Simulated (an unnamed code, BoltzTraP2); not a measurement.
# CdGeS2 (invented, CuAu-ordered zincblende type): band edges, effective masses and transport

Aim: where do the bands of CdGeS2 (invented, CuAu-ordered zincblende type) have their extrema, how heavy are electrons and holes, and what Seebeck coefficient follows?

Method: DFT PBEsol, scalar-relativistic, plane waves, PAW, in the unnamed code.

### 1. Starting point

It takes space group P-4m2 (No. 115, tetragonal). The conventional cell has a = 3.919 Å, b = 3.919 Å, c = 5.543 Å, α = 90.00°, β = 90.00°, γ = 90.00°. Nearest to Cd lie 4 S at 2.40 Å. Ge has 4 S at 2.40 Å nearest. S has 2 Cd at 2.40 Å and 2 Ge at 2.40 Å nearest. Farther neighbours and most contacts between anions are not listed.

### 2. A first look on a coarse mesh

A cheap first run: it tells metal from semiconductor and sets the mesh and the occupations of what follows.

input.yaml reads:

```yaml
crystal:
  lattice:
    - [3.91918, 0.0, 0.0]
    - [0.0, 3.91918, 0.0]
    - [0.0, 0.0, 5.54256]
  atoms:
    - { symbol: Cd, position: [0.0, 0.0, 0.0] }
    - { symbol: Ge, position: [0.5, 0.5, 0.5] }
    - { symbol: S, position: [0.0, 0.5, 0.25] }
    - { symbol: S, position: [0.5, 0.0, 0.75] }
kpoints:
  mp_grid: { grid: [6, 6, 4] }
hamiltonian:
  xc: pbesol
scf:
  occupations: { method: gaussian, width: 0.1 }
output:
  forces: true
  stress: true
  eigenvalues: true
```

Run with:

```sh
$ dft run input.yaml --threads 2 --pin off --max-ram 5120MiB --backend cpu --events-out ev --progress --plain --runs-dir out
```

Numbers of over 12 decimals in the logs are rounded to 6 here.

The program printed:

```text
Engine: dft, x86_64-unknown-linux-gnu
Pseudopotentials: kind: paw
Pseudopotential: Cd, paw, valence charge 20, recommended cutoff 420 eV (normal), Cd.paw
Pseudopotential: Ge, paw, valence charge 14, recommended cutoff 420 eV (normal), Ge.paw
Pseudopotential: S, paw, valence charge 6, recommended cutoff 420 eV (normal), S.paw
Functional definition: PBEsol
  exchange = pbesol_x
  correlation = pbesol_c
Crystal: 4 atoms, lattice volume = 85.134 Å³
Basis set: ecut = 420 eV, 1675 PW (Γ), exchange–correlation on 54×54×80 points (8 copies of the dense FFT grid, shifted against one another)
Bands: 28, of which v1, the nominal top of the filled ones, is band 23 counted from 1 (22 counted from 0)
Symmetry: 8 space group operations
Space group: P-4m2 (ITA 115), of the structure as read, at distance tolerance 4.4e-5 Å
k-points: 30 of 144 (time reversal used)
Non-local potential: Cd, projectors of the file, l = 0: 3, l = 1: 2, l = 2: 2, l = 3: 1
Non-local potential: Ge, projectors of the file, l = 0: 2, l = 1: 2, l = 2: 3, l = 3: 1
Non-local potential: S, projectors of the file, l = 0: 2, l = 1: 2, l = 2: 2
PAW form: soft (Blöchl's): semilocal exchange-correlation on the pseudo side does not see the compensation charge
PAW frozen core: Cd, regenerated for the run's functional, and the local potential with it (the file was generated under x = pbe(κ = 0.804, μ = 0.219515), c = pbe(β = 0.066725))
PAW frozen core: Ge, regenerated for the run's functional, and the local potential with it (the file was generated under x = pbe(κ = 0.804, μ = 0.219515), c = pbe(β = 0.066725))
PAW frozen core: S, regenerated for the run's functional, and the local potential with it (the file was generated under x = pbe(κ = 0.804, μ = 0.219515), c = pbe(β = 0.066725))
PAW one-centre angular grid: Cd, 590 points (default); XC on 64 Gauss nodes
PAW one-centre angular grid: Ge, 590 points (default); XC on 64 Gauss nodes
PAW one-centre angular grid: S, 110 points (default); XC on 64 Gauss nodes
Initial density: superposition of atomic densities (neutral atoms: chi_scale 0, normalization atom), corrected by the library's trained network
Initial wavefunctions: pseudopotential atomic-orbital guess
Functional: x = pbesol(κ = 0.804, μ = 0.123457), c = pbesol(β = 0.046)
SCF iter   1: F=—  HF=-14207.613449 eV  |F-HF|=—  |Δ(HF+E_count)|=         —  Δρ=4.96e-3  dr2=2.61e-2  ethr=1.77e-3  ⟨swp⟩=5.2  Hψ=3338  notcnv=0
preconditioner: auto → LDOS  [insulator: Δε(μ)=0.144 eV  Ē_g=10.714 eV  σ=0.100 eV  W_gap=0.69  n_scr=20 (ndim 8)  ℏωp=21.3 eV  f_vac=0.037  D(μ)=0.65/eV (n_scr^D=2)  ε∞_Penn≈5.0  β→1.0]
SCF iter   2: F=—  HF=-14207.612238 eV  |F-HF|=—  |Δ(HF+E_count)|=   1.21e-3  Δρ=4.18e-3  dr2=1.47e-2  ethr=5.68e-5  ⟨swp⟩=2.0  Hψ=1855  notcnv=0  defer=23
SCF iter   3: F=—  HF=-14207.606988 eV  |F-HF|=—  |Δ(HF+E_count)|=   5.25e-3  Δρ=9.21e-4  dr2=5.84e-4  ethr=3.19e-5  ⟨swp⟩=2.0  Hψ=1480  notcnv=0  defer=23
SCF iter   4: F=—  HF=-14207.606855 eV  |F-HF|=—  |Δ(HF+E_count)|=   1.34e-4  Δρ=2.19e-4  dr2=4.27e-5  ethr=1.27e-6  ⟨swp⟩=2.0  Hψ=1477  notcnv=0  defer=23
SCF iter   5: F=—  HF=-14207.606877 eV  |F-HF|=—  |Δ(HF+E_count)|=   2.23e-5  Δρ=5.72e-5  dr2=6.03e-6  ethr=9.29e-8  ⟨swp⟩=2.0  Hψ=1182  notcnv=0  defer=23
SCF iter   6: F=—  HF=-14207.606876 eV  |F-HF|=—  |Δ(HF+E_count)|=   1.16e-6  Δρ=1.41e-5  dr2=1.26e-7  ethr=1.31e-8  ⟨swp⟩=2.0  Hψ=1122  notcnv=0  defer=23
SCF iter   7: F=-14207.606876 eV  HF=-14207.606876 eV  |F-HF|=1.15e-8  |Δ(HF+E_count)|=   6.94e-8  Δρ=3.98e-6  dr2=8.83e-9  ethr=2.17e-10  ⟨swp⟩=7.4  Hψ=3483  notcnv=0
SCF 1 converged in 7 iterations: F = -14207.606876 eV  dr2 = 8.83e-9
  greatest PAW one-centre occupation: 1.000 electrons in one spin orbital (limit 2), on the Cd atom at site 0 (counted from 0), in its partial waves of l = 0
SCF converged after 7 iterations
Free energy (F): -14207.606876 eV
Harris-Foulkes:  -14207.606876 eV  (|F-HF|=1.15e-8)
Internal energy: -14207.603698 eV  (E = F + TS)
E sigma→0 (E₀):  -14207.605287 eV
Entropy (-TS):   -0.003178 eV (-0.795 meV/atom)
Fermi energy:    9.709754 eV
--- Per-component energies (eV) ---
  E_band       = -626.938287
  E_kinetic    = 836.373964
  E_local      = -6553.128014  (includes V_loc(G=0)·N_el)
  E_nonlocal   = 510.327303
  E_hartree    = 2947.420304
  E_xc         = -446.140202
  E_vxc        = -464.762007  (∫ρ·V_xc dr)
  E_paw        = -7154.848229  (= ΣΔE_a)
  E_vpaw       = -850.589651  (= ΣTr[D̂ρ^β])
  E_aug_tail   = 0.000307  (compensation charges beyond the density's cutoff)
  E_ewald      = -4348.992925
  E_core_change = 1.383795  (= ΣΔE_core)
  E_smearing   = -0.003178  (= −TS)
  E_closure    = -0.000000  (closes the sum)
  Σ components = -14207.606876   (vs F -14207.606876, Δ=0.00e0)
--- Forces (eV/Å), atoms counted from 1 ---
  atom   1  Cd    -0.00000000    -0.00000000     0.00000000
  atom   2  Ge     0.00000000    -0.00000000    -0.00000000
  atom   3  S     -0.00000000     0.00000000     0.04784538
  atom   4  S     -0.00000000     0.00000000    -0.04784538
  max |Σ_I F_I| component: 1.63e-16 eV/Å
--- Stress (GPa, compression-positive) ---
       15.160472       0.000000       0.000000
        0.000000      15.160472       0.000000
        0.000000       0.000000      13.190175
  P = ⅓ Tr σ = 14.5037 GPa (145.037 kbar)
--- Band table (eV; the first three rows and the last of 30) ---
  k-point 0: bands = [... 19 lower, 6.9541, 7.0582, 7.0971, 7.0971, 9.3402, 10.6452, 11.9358, 11.9358, ... 1 higher]
  k-point 1: bands = [... 19 lower, 5.3591, 6.6778, 6.6778, 8.3476, 9.4502, 11.0129, 12.3436, 12.4802, ... 1 higher]
  k-point 2: bands = [... 19 lower, 4.9713, 6.1851, 6.1851, 8.8588, 9.4513, 11.7234, 12.1580, 13.1439, ... 1 higher]
  k-point 29: bands = [... 19 lower, 4.1260, 4.1260, 4.4593, 10.1192, 11.7908, 11.7908, 13.8606, 14.0306, ... 1 higher]
```

The job ended after 3.2 s (2 threads of Intel Xeon Platinum 8488C (Sapphire Rapids), shared host; peak memory 0.42 GiB).

Numbers from this step:

| Quantity | Value |
| --- | --- |
| free energy | -14207.6069 eV |
| energy at zero smearing | -14207.6053 eV |
| smearing term TS | 0.003178 eV |
| pressure | 14.50 GPa |
| energy per atom | -3551.9013 eV |
| volume per atom | 21.28 Å³ |
| gap on the ground-state mesh | 0 eV |

The cell starts compressed (14.5 GPa), and the mesh shows no gap.

### 3. Rough relaxation

The start is far from rest, so a rough relaxation on the coarse mesh comes first.

input.yaml: that of step 2 with these lines changed.

```diff
@@ -20 +20,6 @@
   eigenvalues: true
+relax:
+  adjacent_minimum: "off"
+  f_tol: 0.05
+  max_steps: 80
+  cell: { stress_tol: 0.5 }
```

The program printed:

```text
[...]
Crystal: 4 atoms, lattice volume = 85.134 Å³
Basis set: ecut = 420 eV, 1675 PW (Γ), exchange–correlation on 54×54×80 points (8 copies of the dense FFT grid, shifted against one another)
Bands: 28, of which v1, the nominal top of the filled ones, is band 23 counted from 1 (22 counted from 0)
Symmetry: 8 space group operations
[...]
k-points: 30 of 144 (time reversal used)
[...]
SCF iter   1: F=—  HF=-14207.613449 eV  |F-HF|=—  |Δ(HF+E_count)|=         —  Δρ=4.96e-3  dr2=2.61e-2  ethr=1.77e-3  ⟨swp⟩=5.2  Hψ=3338  notcnv=0
[...]
SCF iter   7: F=-14207.606876 eV  HF=-14207.606876 eV  |F-HF|=1.15e-8  |Δ(HF+E_count)|=   6.92e-8  Δρ=3.98e-6  dr2=8.83e-9  ethr=2.17e-10  ⟨swp⟩=7.4  Hψ=3484  notcnv=0
SCF 1 converged in 7 iterations: F = -14207.606876 eV  dr2 = 8.83e-9
[...]
relax step   1: F+E_penalty+E_count = -14207.60687605 eV  Δ(F+E_penalty+E_count) = +0.000e0 eV  max|allowed force component| = 4.785e-2 eV/Å  Δτ_max = 0.0000 Å  P = +14.504 GPa  Ω = 85.134 Å³  (7 SCF iters, dr2 threshold 1.00e-7 eV, accepted)
Crystal: 4 atoms, lattice volume = 96.506 Å³
Basis set: ecut = 420 eV, 1907 PW (Γ), exchange–correlation on 54×54×80 points (8 copies of the dense FFT grid, shifted against one another)
[...]
iter 1 solved again at ethr=3.58e-5 eV; its pass at ethr=3.10e-3 eV (dr2=1.64e-2 eV) is discarded
[...]
SCF iter   8: F=-14208.242495 eV  HF=-14208.242495 eV  |F-HF|=1.59e-7  |Δ(HF+E_count)|=   9.77e-8  Δρ=1.18e-5  dr2=2.95e-7  ethr=8.70e-10  ⟨swp⟩=3.1  Hψ=3116  notcnv=0
SCF 2 converged in 8 iterations: F = -14208.242495 eV  dr2 = 2.95e-7
relax step   2: F+E_penalty+E_count = -14208.24249497 eV  Δ(F+E_penalty+E_count) = -6.356e-1 eV  max|allowed force component| = 2.820e-1 eV/Å  Δτ_max = 0.0031 Å  P = +4.114 GPa  Ω = 96.506 Å³  energy of the carried Pulay correction = -1.557e-3 eV  (8 SCF iters, dr2 threshold 4.00e-7 eV, accepted)
Crystal: 4 atoms, lattice volume = 102.301 Å³
Basis set: ecut = 420 eV, 1975 PW (Γ), exchange–correlation on 54×54×80 points (8 copies of the dense FFT grid, shifted against one another)
[...]
SCF iter   7: F=-14208.342103 eV  HF=-14208.342103 eV  |F-HF|=3.09e-8  |Δ(HF+E_count)|=   6.17e-7  Δρ=7.85e-6  dr2=6.13e-8  ethr=8.70e-10  ⟨swp⟩=5.2  Hψ=3354  notcnv=0
SCF 3 converged in 7 iterations: F = -14208.342103 eV  dr2 = 6.13e-8
relax step   3: F+E_penalty+E_count = -14208.34210335 eV  Δ(F+E_penalty+E_count) = -9.961e-2 eV  max|allowed force component| = 4.929e-2 eV/Å  Δτ_max = 0.0390 Å  P = +0.648 GPa  Ω = 102.301 Å³  energy of the carried Pulay correction = -2.278e-3 eV  (7 SCF iters, dr2 threshold 4.00e-7 eV, accepted)
[...]
relax step   4: F+E_penalty+E_count = -14208.34498131 eV  Δ(F+E_penalty+E_count) = -2.878e-3 eV  max|allowed force component| = 5.776e-3 eV/Å  Δτ_max = 0.0081 Å  P = +0.050 GPa  Ω = 103.479 Å³  energy of the carried Pulay correction = -2.419e-3 eV  (6 SCF iters, dr2 threshold 4.00e-7 eV, accepted)
Basis set: ecut = 420 eV, 1991 PW (Γ), exchange–correlation on 60×60×80 points (8 copies of the dense FFT grid, shifted against one another)
[...]
SCF iter   8: F=-14208.349492 eV  HF=-14208.349492 eV  |F-HF|=5.84e-10  |Δ(HF+E_count)|=   5.62e-9  Δρ=1.22e-6  dr2=3.23e-9  ethr=8.70e-12  ⟨swp⟩=4.8  Hψ=2824  notcnv=0
SCF 5 converged in 8 iterations: F = -14208.349492 eV  dr2 = 3.23e-9
relax step   5: F+E_penalty+E_count = -14208.34949175 eV  Δ(F+E_penalty+E_count) = -4.510e-3 eV  max|allowed force component| = 5.789e-3 eV/Å  Δτ_max = 0.0000 Å  P = +0.136 GPa  Ω = 103.479 Å³  stress off target by 1.62e-1 GPa  SCF on the basis re-selected at this cell (its energy is not comparable with the rows above)  (8 SCF iters)
basis re-selected at this cell: Δ(F+E_penalty+E_count) = -4.510e-3 eV, ΔP = +0.086 GPa vs the last step (what re-selecting the basis moved, of the pressure what is left beyond the Pulay correction that the steps carried, after the strain that the cell walked since its last selection, with what the two solves' SCF thresholds leave and, on support functions, any second-order correction that the steps lacked; it is no measure of the basis error at this ecutwfc). The dense FFT grid was sized anew with the basis: this SCF ran on 30×30×40 points, the steps before it on 27×27×40, so part of this shift can come from that change (see relax.cell in the input reference). [rest of the remark cut]
SCF converged after 8 iterations
Free energy (F): -14208.349492 eV
[...]
Internal energy: -14208.348610 eV  (E = F + TS)
E sigma→0 (E₀):  -14208.349051 eV
Entropy (-TS):   -0.000882 eV (-0.221 meV/atom)
Fermi energy:    6.948175 eV
[...]
--- Forces (eV/Å), atoms counted from 1 ---
  atom   1  Cd     0.00000000    -0.00000000    -0.00000000
  atom   2  Ge    -0.00000000     0.00000000     0.00000000
  atom   3  S      0.00000000    -0.00000000    -0.00578855
  atom   4  S      0.00000000    -0.00000000     0.00578855
  max |Σ_I F_I| component: 2.50e-16 eV/Å
--- Stress (GPa, compression-positive) ---
        0.122711      -0.000000       0.000000
       -0.000000       0.122711      -0.000000
        0.000000      -0.000000       0.162330
  P = ⅓ Tr σ = 0.1359 GPa (1.359 kbar)
--- Band table (eV; the first three rows and the last of 30) ---
  k-point 0: bands = [... 19 lower, 4.0048, 4.6970, 4.6970, 4.7028, 7.0457, 7.8951, 9.1892, 9.1892, ... 1 higher]
  k-point 1: bands = [... 19 lower, 3.0514, 4.3797, 4.3797, 5.5101, 7.0907, 8.2341, 9.5368, 9.5368, ... 1 higher]
  k-point 2: bands = [... 19 lower, 3.1549, 3.9796, 3.9796, 5.9691, 7.0081, 8.9858, 9.3204, 9.9237, ... 1 higher]
  k-point 29: bands = [... 19 lower, 2.5177, 2.5177, 2.8709, 6.9163, 9.1438, 9.1438, 10.7048, 11.2969, ... 1 higher]
--- Relaxed structure (4 steps of the walk, 4 accepted, 1 SCFs on fresh bases) ---
  F+E_penalty+E_count = -14208.34949175 eV   max|allowed force component| = 5.789e-3 eV/Å   (the final SCF, on the basis selected at the relaxed cell)
  cell:  # Å, volume = 103.4790 Å³
    - [4.229145, 0, 2.1040198944814285e-17]
    - [0, 4.229145, 0]
    - [2.975534807372202e-17, 0, 5.785580]
  atoms:
    - { symbol: Cd, position: [0, 0, 0] }
    - { symbol: Ge, position: [0.5, 0.5, 0.5] }
    - { symbol: S, position: [3.118294638382182e-19, 0.5, 0.242056] }
    - { symbol: S, position: [0.5, 0, 0.757944] }
```

It took 12 s on 2 threads; peak memory 0.43 GiB.

Step by step:

```
step  energy less that of the first step (eV)  largest force component (eV/Å)  pressure (GPa)  volume (Å³)
   1                                   0.0000                          0.0478           14.50        85.13
   2                                  -0.6356                          0.2820            4.11        96.51
   3                                  -0.7352                          0.0493            0.65       102.30
   4                                  -0.7381                          0.0058            0.05       103.48
  5*                                  -0.7426                          0.0058            0.14       103.48
```

Relaxation steps marked * repeat the geometry before them on a plane-wave basis chosen anew for their cell, so energy and pressure can jump there.

The run keeps the 8 symmetry operations that it works with, so distortions that break them were not tested.

```
conventional cell, symmetrised  before  after   change
                         a (Å)   3.919  4.229   +7.9 %
                         b (Å)   3.919  4.229   +7.9 %
                         c (Å)   5.543  5.786   +4.4 %
              volume (Å³/atom)   21.28  25.87  +21.5 %
```

The atoms that moved most (Å, as changes of fractional coordinates times the final cell):

```
atom     dx     dy      dz  length
  S3  0.000  0.000  -0.046   0.046
  S4  0.000  0.000   0.046   0.046
```

Final coordinates:

```xyz
4
Lattice="4.2291 0.0000 0.0000 0.0000 4.2291 0.0000 0.0000 0.0000 5.7856" Properties=species:S:1:pos:R:3 pbc="T T T"
Cd    0.0000    0.0000    0.0000
Ge    2.1146    2.1146    2.8928
S     0.0000    2.1146    1.4004
S     2.1146    0.0000    4.3851
```

Numbers from this step:

* free energy: -14208.3495 eV
* energy at zero smearing: -14208.3491 eV
* smearing term TS: 8.82e-4 eV
* pressure: 0.1359 GPa
* energy per atom: -3552.0873 eV
* volume per atom: 25.87 Å³
* VBM k: -0.5, -0.5, -0.5
* CBM k: 0, 0, -0.5
* gap on the ground-state mesh: 0.09176 eV
* direct gap on the ground-state mesh: 1.039 eV

The relaxation ends with a largest force component of 0.0058 eV/Å and a pressure of 0.14 GPa.

### 4. Relaxing the structure

Gaps and masses hang on the geometry, which is therefore relaxed at this level first.

input.yaml reads:

```yaml
crystal:
  lattice:
    - [4.2291447993, 0.0, 0.0]
    - [0.0, 4.2291447993, 0.0]
    - [0.0, 0.0, 5.7855804639]
  atoms:
    - { symbol: Cd, position: [0.0, 0.0, 0.0] }
    - { symbol: Ge, position: [0.5, 0.5, 0.5] }
    - { symbol: S, position: [0.0, 0.5, 0.2420557717] }
    - { symbol: S, position: [0.5, 0.0, 0.7579442283] }
kpoints:
  mp_grid: { grid: [8, 8, 6] }
hamiltonian:
  xc: pbesol
scf:
  occupations: { method: gaussian, width: 0.01 }
output:
  forces: true
  stress: true
  eigenvalues: true
relax:
  adjacent_minimum: "off"
  f_tol: 0.005
  max_steps: 80
  cell: { stress_tol: 0.05 }
```

The program printed:

```text
[...]
Crystal: 4 atoms, lattice volume = 103.479 Å³
Basis set: ecut = 420 eV, 1991 PW (Γ), exchange–correlation on 60×60×80 points (8 copies of the dense FFT grid, shifted against one another)
Bands: 28, of which v1, the nominal top of the filled ones, is band 23 counted from 1 (22 counted from 0)
Symmetry: 8 space group operations
[...]
k-points: 60 of 384 (time reversal used)
[...]
--- Relaxed structure (4 steps of the walk, 4 accepted, 1 SCFs on fresh bases) ---
[...]
cell:  # Å, volume = 103.9415 Å³
    - [4.214042, 0.0, 0]
    - [0.0, 4.214042, 0.0]
    - [0, 0.0, 5.853172]
  atoms:
    - { symbol: Cd, position: [0, 0.0, 0] }
    - { symbol: Ge, position: [0.500000, 0.500000, 0.5] }
    - { symbol: S, position: [0, 0.500000, 0.241351] }
    - { symbol: S, position: [0.500000, 0.0, 0.758649] }
[key lines of the parts left out:]
SCF converged after 7 iterations
Free energy (F): -14208.350750 eV
Fermi energy:    6.877724 eV
P = ⅓ Tr σ = -0.0379 GPa (-0.379 kbar)
```

Elapsed: 25 s, on 2 threads; peak memory 0.53 GiB.

The steps of the relaxation:

```
step  energy less that of the first step (eV)  largest force component (eV/Å)  pressure (GPa)  volume (Å³)
   1                                   0.0000                          0.0154            0.15       103.48
   2                                  -0.0002                          0.0007            0.00       103.81
   3                                  -0.0003                          0.0022           -0.03       103.88
   4                                  -0.0005                          0.0028           -0.04       103.94
  5*                                  -0.0006                          0.0028           -0.04       103.94
```

Relaxation steps marked * repeat the geometry before them on a plane-wave basis chosen anew for their cell, so energy and pressure can jump there.

Forces are held to the 8 operations that the run works with; a distortion that breaks them can't arise in this run.

```
conventional cell, symmetrised  before  after  change
                         a (Å)   4.229  4.214  -0.4 %
                         b (Å)   4.229  4.214  -0.4 %
                         c (Å)   5.786  5.853  +1.2 %
              volume (Å³/atom)   25.87  25.99  +0.4 %
```

The relaxed structure:

```xyz
4
Lattice="4.2140 0.0000 0.0000 0.0000 4.2140 0.0000 0.0000 0.0000 5.8532" Properties=species:S:1:pos:R:3 pbc="T T T"
Cd    0.0000    0.0000    0.0000
Ge    2.1070    2.1070    2.9266
S     0.0000    2.1070    1.4127
S     2.1070    0.0000    4.4405
```

This step gave:

- free energy: -14208.3508 eV
- pressure: -0.03785 GPa
- energy per atom: -3552.0877 eV
- volume per atom: 25.99 Å³
- gap on the ground-state mesh: 0.1786 eV
- direct gap on the ground-state mesh: 1.029 eV

[end of part 1 of 4]

[Launcher and loader lines and one remark on files are left out of these logs.]

[Logs are printed without paths, hosts, clocks, repeated set-up lines and the standing remarks that a program may print on its own settings, such as how far it seeks lower states.]

[Hosts, paths, dates, database ids (printed as entryN), source tags and the programs' standing remarks are cut or masked in the printed files.]
